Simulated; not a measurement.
# Barriers and T(E) in SiC/NbB2, part 2 of 5

Aim: where the metal's Fermi level sits in the semiconductor's gap in SiC/NbB2, and what the stack passes. The semiconductor is SiC zinc blende(111), undoped, with its far face capped by hydrogen, and the metal is NbB2 AlB2(0001), in direct contact. After relaxation the nearest pair at the metal is Nb–Si at 2.99 Å, at a slant. The common net has a side of 3.097 Å, which strains the semiconductor by +0.0 % and the metal by -0.4 %, against typed lattice constants near PBE's. The first steps treat the bulk crystals alone.

PBE DFT, plane waves, PAW files (the session's first sound run).

So far. Step 2 (Layer spacing of the electrode, 6 atoms, electrode SiC …): Little changed from the start: no atom moved by 0.005 Å and no cell edge by 0.1 %.

## 4. Relaxation

System of this step: SiC/NbB2. The cell holds 20 atoms: 6 C, 6 Si, 3 Nb, 4 B and 1 H. Cell: a = 3.097 Å, b = 3.097 Å, c = 38.114 Å, α = 90.0°, β = 90.0°, γ = 120.0°. Vacuum lies along c.

The bonds at the contact set its dipole, and with it the barrier heights, so the interface is relaxed first in a short slab. The dipole correction removes the field between the unlike outer faces.

input.yaml reads:

```yaml
crystal:
  lattice:
    - [3.097, 0.0, 0.0]
    - [-1.5485, 2.6820806755, 0.0]
    - [0.0, 0.0, 38.1140617208]
  atoms:
    - { symbol: C, position: [0.0, 0.0, 0.209896286] }
    - { symbol: Si, position: [0.33333333, 0.66666667, 0.2264837806] }
    - { symbol: C, position: [0.33333333, 0.66666667, 0.2762462643] }
    - { symbol: Si, position: [0.66666667, 0.33333333, 0.2928337588] }
    - { symbol: C, position: [0.66666667, 0.33333333, 0.3425962425] }
    - { symbol: Si, position: [0.0, 0.0, 0.3591837371] }
    - { symbol: C, position: [0.0, 0.0, 0.4095588457] }
    - { symbol: Si, position: [0.33333333, 0.66666667, 0.4261463403] }
    - { symbol: C, position: [0.33333333, 0.66666667, 0.475908824] }
    - { symbol: Si, position: [0.66666667, 0.33333333, 0.4924963186] }
    - { symbol: C, position: [0.66666667, 0.33333333, 0.5422588023] }
    - { symbol: Si, position: [0.0, 0.0, 0.5588462968] }
    - { symbol: Nb, position: [0.33333333, 0.66666667, 0.6153800388] }
    - { symbol: B, position: [0.66666667, 0.33333333, 0.6590609576] }
    - { symbol: B, position: [0.0, 0.0, 0.6590609576] }
    - { symbol: Nb, position: [0.33333333, 0.66666667, 0.7027418764] }
    - { symbol: B, position: [0.66666667, 0.33333333, 0.7464227952] }
    - { symbol: B, position: [0.0, 0.0, 0.7464227952] }
    - { symbol: Nb, position: [0.33333333, 0.66666667, 0.790103714] }
    - { symbol: H, position: [0.0, 0.0, 0.1810355467] }
kpoints:
  mp_grid: { grid: [8, 8, 1] }
scf:
  occupations: { method: fermi_dirac, width: 0.1 }
  max_iter: 150
hamiltonian:
  xc: pbe
efield:
  axis: 3
  dipole_correction: true
relax:
  f_tol: 0.04
  max_steps: 60
output:
  forces: true
```

Command:

```bash
dft run input.yaml --threads 4 --pin off --max-ram 12288MiB --backend cpu --events-out ev --progress --plain --runs-dir out
```

Numbers of over 12 decimals in the logs are rounded to 6 here.

What it wrote:

```text
[...]
Crystal: 20 atoms, lattice volume = 316.591 Å³
Basis set: ecut = 420 eV, 6139 PW (Γ), exchange–correlation on 48×48×512 points (8 copies of the dense FFT grid, shifted against one another)
Bands: 70, of which v1, the nominal top of the filled ones, is band 50 counted from 1 (49 counted from 0)
Symmetry: 6 space group operations
[...]
k-points: 10 of 64 (time reversal used)
[...]
SCF iter   1: F=—  HF=-19621.950720 eV  |F-HF|=—  |Δ(HF+E_count)|=         —  Δρ=8.37e-3  dr2=1.01e1  ethr=1.77e-3  p=-0.106 e·Å  D=-6.05e-2 V/Å  ΔV_dip=2.31 eV  dr2_dipole=2.39e0  V_vac-E_F(+/−)=4.77/2.46 eV  ⟨swp⟩=13.1  Hψ=4363  notcnv=0  defer=18
efield: sawtooth ramp at fractional position 0.9356 (placed from the atoms, in the widest stretch of the axis that holds none; the zero of the levels goes with the place), width 0.1000; the density the first Hamiltonian is built on has a dipole p = -0.106 e·Å; the dipole correction subtracts the counter field D = -6.05e-2 V/Å, which shifts the + side's vacuum level by +2.31 eV against the − side's; the planar-averaged density in the ramp window peaks in size at 8.5e-5 e/Å³
[...]
SCF iter   2: F=—  HF=-19622.683675 eV  |F-HF|=—  |Δ(HF+E_count)|=   7.33e-1  Δρ=2.31e-2  dr2=6.37e1  ethr=1.77e-3  p=0.080 e·Å  D=4.55e-2 V/Å  ΔV_dip=-1.74 eV  dr2_dipole=6.22e1  V_vac-E_F(+/−)=4.62/6.36 eV  ⟨swp⟩=5.1  Hψ=1236  notcnv=0  defer=45  recentre
[...]
SCF iter  14: F=-19621.798273 eV  HF=-19621.798278 eV  |F-HF|=5.15e-6  |Δ(HF+E_count)|=   5.59e-6  Δρ=2.74e-5  dr2=7.00e-6  ethr=4.00e-8  p=-0.069 e·Å  D=-3.92e-2 V/Å  ΔV_dip=1.49 eV  dr2_dipole=3.58e-7  V_vac-E_F(+/−)=4.58/3.09 eV  ⟨swp⟩=5.1  Hψ=2288  notcnv=0
WARN: efield: at this solve's end the planar-averaged density reaches 5.05e-5 e/Å³ inside the ramp window [0.9093, 0.0618] (bound 1e-5 e/Å³); the window's nearer edge stands 4.54 Å from this solve's nearest atom along the axis. Its work functions, free energy, forces, stress, dipole, levels and responses can be off, and this figure does not tell by how much. A short vacuum, a low `basis.ecutwfc` or `basis.ecutrho_ratio` and negative occupations (`scf.occupations.method`) can put density there. See the manual's quickstart, § The vacuum guard
SCF 1 converged in 14 iterations: F = -19621.798273 eV  dr2 = 7.00e-6
[...]
relax step   1: F+E_penalty+E_count = -19621.79827301 eV  Δ(F+E_penalty+E_count) = +0.000e0 eV  max|allowed force component| = 2.307e0 eV/Å  Δτ_max = 0.0000 Å  (14 SCF iters, dr2 threshold 4.00e-5 eV, accepted)
[...]
SCF iter   1: F=—  HF=-19622.282490 eV  |F-HF|=—  |Δ(HF+E_count)|=         —  Δρ=1.03e-2  dr2=2.37e0  ethr=2.46e-3  p=-0.069 e·Å  D=-3.92e-2 V/Å  ΔV_dip=1.49 eV  dr2_dipole=3.41e-1  V_vac-E_F(+/−)=4.65/3.16 eV  ⟨swp⟩=1.1  Hψ=2682  notcnv=0  defer=41
efield: sawtooth ramp at fractional position 0.9356 (handed on by an earlier solve), width 0.1000; the density the first Hamiltonian is built on has a dipole p = -0.069 e·Å; the dipole correction subtracts the counter field D = -3.92e-2 V/Å, which shifts the + side's vacuum level by +1.49 eV against the − side's; the planar-averaged density in the ramp window peaks in size at 2.9e-5 e/Å³
[...]
SCF iter   2: F=—  HF=-19622.207255 eV  |F-HF|=—  |Δ(HF+E_count)|=   7.52e-2  Δρ=5.20e-3  dr2=2.61e-1  ethr=2.37e-3  p=-0.102 e·Å  D=-5.82e-2 V/Å  ΔV_dip=2.22 eV  dr2_dipole=4.91e-2  V_vac-E_F(+/−)=4.41/2.20 eV  ⟨swp⟩=3.8  Hψ=1207  notcnv=0  defer=39
[...]
SCF iter   9: F=-19622.146815 eV  HF=-19622.146826 eV  |F-HF|=1.13e-5  |Δ(HF+E_count)|=   7.31e-6  Δρ=3.83e-5  dr2=1.58e-5  ethr=1.00e-7  p=-0.063 e·Å  D=-3.59e-2 V/Å  ΔV_dip=1.37 eV  dr2_dipole=3.96e-9  V_vac-E_F(+/−)=4.43/3.06 eV  ⟨swp⟩=3.3  Hψ=2428  notcnv=0
[...]
SCF 2 converged in 9 iterations: F = -19622.146815 eV  dr2 = 1.58e-5
relax step   2: F+E_penalty+E_count = -19622.14681475 eV  Δ(F+E_penalty+E_count) = -3.485e-1 eV  max|allowed force component| = 5.724e-1 eV/Å  Δτ_max = 0.1989 Å  (9 SCF iters, dr2 threshold 1.00e-4 eV, accepted)
[...]
SCF iter   9: F=-19622.177254 eV  HF=-19622.177257 eV  |F-HF|=3.29e-6  |Δ(HF+E_count)|=   2.22e-7  Δρ=2.74e-5  dr2=5.71e-6  ethr=2.05e-8  p=-0.060 e·Å  D=-3.42e-2 V/Å  ΔV_dip=1.30 eV  dr2_dipole=2.24e-7  V_vac-E_F(+/−)=4.44/3.14 eV  ⟨swp⟩=5.1  Hψ=2323  notcnv=0
[...]
SCF 3 converged in 9 iterations: F = -19622.177254 eV  dr2 = 5.71e-6
relax step   3: F+E_penalty+E_count = -19622.17725408 eV  Δ(F+E_penalty+E_count) = -3.044e-2 eV  max|allowed force component| = 1.335e-1 eV/Å  Δτ_max = 0.1150 Å  (9 SCF iters, dr2 threshold 2.05e-5 eV, accepted)
[...]
relax step   4: F+E_penalty+E_count = -19622.17075231 eV  Δ(F+E_penalty+E_count) = +6.502e-3 eV  max|allowed force component| = 4.497e-1 eV/Å  Δτ_max = 0.0473 Å  (11 SCF iters, rejected (line search))
SCF iter   1: F=—  HF=-19622.182151 eV  |F-HF|=—  |Δ(HF+E_count)|=         —  Δρ=1.52e-3  dr2=2.39e-1  ethr=1.37e-3  p=-0.050 e·Å  D=-2.83e-2 V/Å  ΔV_dip=1.08 eV  dr2_dipole=1.00e-1  V_vac-E_F(+/−)=4.42/3.34 eV  ⟨swp⟩=2.1  Hψ=995  notcnv=0  defer=68
[...]
SCF iter  10: F=-19622.179449 eV  HF=-19622.179449 eV  |F-HF|=1.79e-8  |Δ(HF+E_count)|=   6.25e-8  Δρ=2.39e-6  dr2=4.10e-8  ethr=1.00e-10  p=-0.057 e·Å  D=-3.27e-2 V/Å  ΔV_dip=1.25 eV  dr2_dipole=6.11e-9  V_vac-E_F(+/−)=4.44/3.19 eV  ⟨swp⟩=5.1  Hψ=2331  notcnv=0
[...]
SCF 5 converged in 10 iterations: F = -19622.179449 eV  dr2 = 4.10e-8
relax step   5: F+E_penalty+E_count = -19622.17944947 eV  Δ(F+E_penalty+E_count) = -2.195e-3 eV  max|allowed force component| = 1.387e-2 eV/Å  Δτ_max = 0.0136 Å  (10 SCF iters, accepted)
SCF converged after 10 iterations
Free energy (F): -19622.179449 eV
[...]
Internal energy: -19622.013623 eV  (E = F + TS)
E sigma→0 (E₀):  -19622.096536 eV
Entropy (-TS):   -0.165827 eV (-8.291 meV/atom)
Fermi energy:    6.924406 eV
Dipole field:    D = -0.032791 V/Å  (p = -0.057371 e·Å, saw-weighted, corrected)
Work function:   Φ+ = 4.4423 eV   Φ− = 3.1933 eV
Levels:          The Fermi level and band energies are counted from a zero that moves with the ramp; work functions are not
Vacuum region:   at the solve's end the planar-averaged density reaches 5.13e-5 e/Å³ inside the ramp window [0.9093, 0.0618] (bound 1e-5 e/Å³)
[...]
--- Forces (eV/Å), atoms counted from 1 ---
  atom   1  C     -0.00000000    -0.00000000    -0.00053782
  atom   2  Si     0.00000000     0.00000000     0.00018549
  atom   3  C     -0.00000000    -0.00000000    -0.00107046
  atom   4  Si     0.00000000     0.00000000    -0.00105117
  atom   5  C     -0.00000000    -0.00000000    -0.00095575
  atom   6  Si     0.00000000     0.00000000     0.00116216
  atom   7  C     -0.00000000    -0.00000000     0.00351906
  atom   8  Si     0.00000000     0.00000000    -0.00193220
  atom   9  C     -0.00000000    -0.00000000     0.00513263
  atom  10  Si     0.00000000     0.00000000     0.00120609
  atom  11  C     -0.00000000    -0.00000000    -0.01387799
  atom  12  Si     0.00000000     0.00000000     0.00398413
  atom  13  Nb    -0.00000000    -0.00000000     0.00181922
  atom  14  B     -0.00000000    -0.00000000     0.00646744
  atom  15  B      0.00000000     0.00000000    -0.00060299
  atom  16  Nb     0.00000000     0.00000000    -0.00120454
  atom  17  B     -0.00000000    -0.00000000     0.00055672
  atom  18  B      0.00000000     0.00000000     0.00279202
  atom  19  Nb    -0.00000000    -0.00000000    -0.00489397
  atom  20  H      0.00000000     0.00000000    -0.00078653
  max |Σ_I F_I| component: 8.85e-5 eV/Å
--- Relaxed structure (5 steps of the walk, 4 accepted, 0 SCFs on fresh bases) ---
  F+E_penalty+E_count = -19622.17944947 eV   max|allowed force component| = 1.387e-2 eV/Å
  atoms:
    - { symbol: C, position: [1.295260195740675e-17, -1.582067777313816e-17, 0.209203] }
    - { symbol: Si, position: [0.333333, 0.666667, 0.224844] }
    - { symbol: C, position: [0.333333, 0.666667, 0.274573] }
    - { symbol: Si, position: [0.666667, 0.333333, 0.291187] }
    - { symbol: C, position: [0.666667, 0.333333, 0.340934] }
    - { symbol: Si, position: [1.295260195740675e-17, -1.582067777313816e-17, 0.357512] }
    - { symbol: C, position: [1.2952601957406749e-17, -1.5820677773138163e-17, 0.407272] }
    - { symbol: Si, position: [0.333333, 0.666667, 0.423849] }
    - { symbol: C, position: [0.333333, 0.666667, 0.473644] }
    - { symbol: Si, position: [0.666667, 0.333333, 0.490154] }
    - { symbol: C, position: [0.666667, 0.333333, 0.540034] }
    - { symbol: Si, position: [1.2952601957406749e-17, -1.5820677773138163e-17, 0.558190] }
    - { symbol: Nb, position: [0.333333, 0.666667, 0.620992] }
    - { symbol: B, position: [0.666667, 0.333333, 0.662155] }
    - { symbol: B, position: [1.2952601957406746e-17, -1.582067777313817e-17, 0.661714] }
    - { symbol: Nb, position: [0.333333, 0.666667, 0.705975] }
    - { symbol: B, position: [0.666667, 0.333333, 0.750138] }
    - { symbol: B, position: [1.2952601957406746e-17, -1.582067777313817e-17, 0.750179] }
    - { symbol: Nb, position: [0.333333, 0.666667, 0.789951] }
    - { symbol: H, position: [1.2952601957406752e-17, -1.5820677773138157e-17, 0.180185] }
```

It took 31 s on 4 threads of AMD EPYC 7R13 (Zen 3), shared host; peak memory 0.91 GiB; 1.9 min of CPU time.

The steps of the relaxation:

```
step  energy less that of the first step (eV)  largest force component (eV/Å)
   1                                   0.0000                          2.3073
   2                                  -0.3485                          0.5724
   3                                  -0.3790                          0.1335
   4                                  -0.3725                          0.4497
   5                                  -0.3812                          0.0139
```

Relaxation step 4 was tried and not accepted.

Forces are held to the 6 operations that the run works with; a distortion that breaks them can't arise in this run.

The atoms that moved most (Å):

```
atom     dx     dy      dz  length
Nb13  0.000  0.000   0.214   0.214
 B18  0.000  0.000   0.143   0.143
 B17  0.000  0.000   0.142   0.142
Nb16  0.000  0.000   0.123   0.123
 B14  0.000  0.000   0.118   0.118
 B15  0.000  0.000   0.101   0.101
Si10  0.000  0.000  -0.089   0.089
 Si8  0.000  0.000  -0.088   0.088
```

Final coordinates:

```cif
data_structure
_symmetry_space_group_name_H-M 'P 1'
_symmetry_Int_Tables_number 1
_cell_length_a 3.0970
_cell_length_b 3.0970
_cell_length_c 38.1141
_cell_angle_alpha 90.000
_cell_angle_beta 90.000
_cell_angle_gamma 120.000
_cell_volume 316.59
loop_
_atom_site_label
_atom_site_type_symbol
_atom_site_fract_x
_atom_site_fract_y
_atom_site_fract_z
_atom_site_occupancy
C1 C 0.00000 0.00000 0.20920 1
Si2 Si 0.33333 0.66667 0.22484 1
C3 C 0.33333 0.66667 0.27457 1
Si4 Si 0.66667 0.33333 0.29119 1
C5 C 0.66667 0.33333 0.34093 1
Si6 Si 0.00000 0.00000 0.35751 1
C7 C 0.00000 0.00000 0.40727 1
Si8 Si 0.33333 0.66667 0.42385 1
C9 C 0.33333 0.66667 0.47364 1
Si10 Si 0.66667 0.33333 0.49015 1
C11 C 0.66667 0.33333 0.54003 1
Si12 Si 0.00000 0.00000 0.55819 1
Nb13 Nb 0.33333 0.66667 0.62099 1
B14 B 0.66667 0.33333 0.66216 1
B15 B 0.00000 0.00000 0.66171 1
Nb16 Nb 0.33333 0.66667 0.70598 1
B17 B 0.66667 0.33333 0.75014 1
B18 B 0.00000 0.00000 0.75018 1
Nb19 Nb 0.33333 0.66667 0.78995 1
H20 H 0.00000 0.00000 0.18018 1
```

Numbers from this step:

- free energy: -19622.1794 eV
- Fermi energy: 6.924 eV

The largest force component on a free atom ends at 0.014 eV/Å. At one or more of this run's solves the program warned of density in the dipole ramp over its bound, where dipole, forces and levels can be off.

(Part 2 of 5 ends here.)

[Logs are printed without paths, hosts, clocks, repeated set-up lines and the standing remarks that a program may print on its own settings, such as how far it seeks lower states.]

[Hosts, paths, dates, database ids (printed as entryN), source tags and the programs' standing remarks are cut or masked in the printed files.]
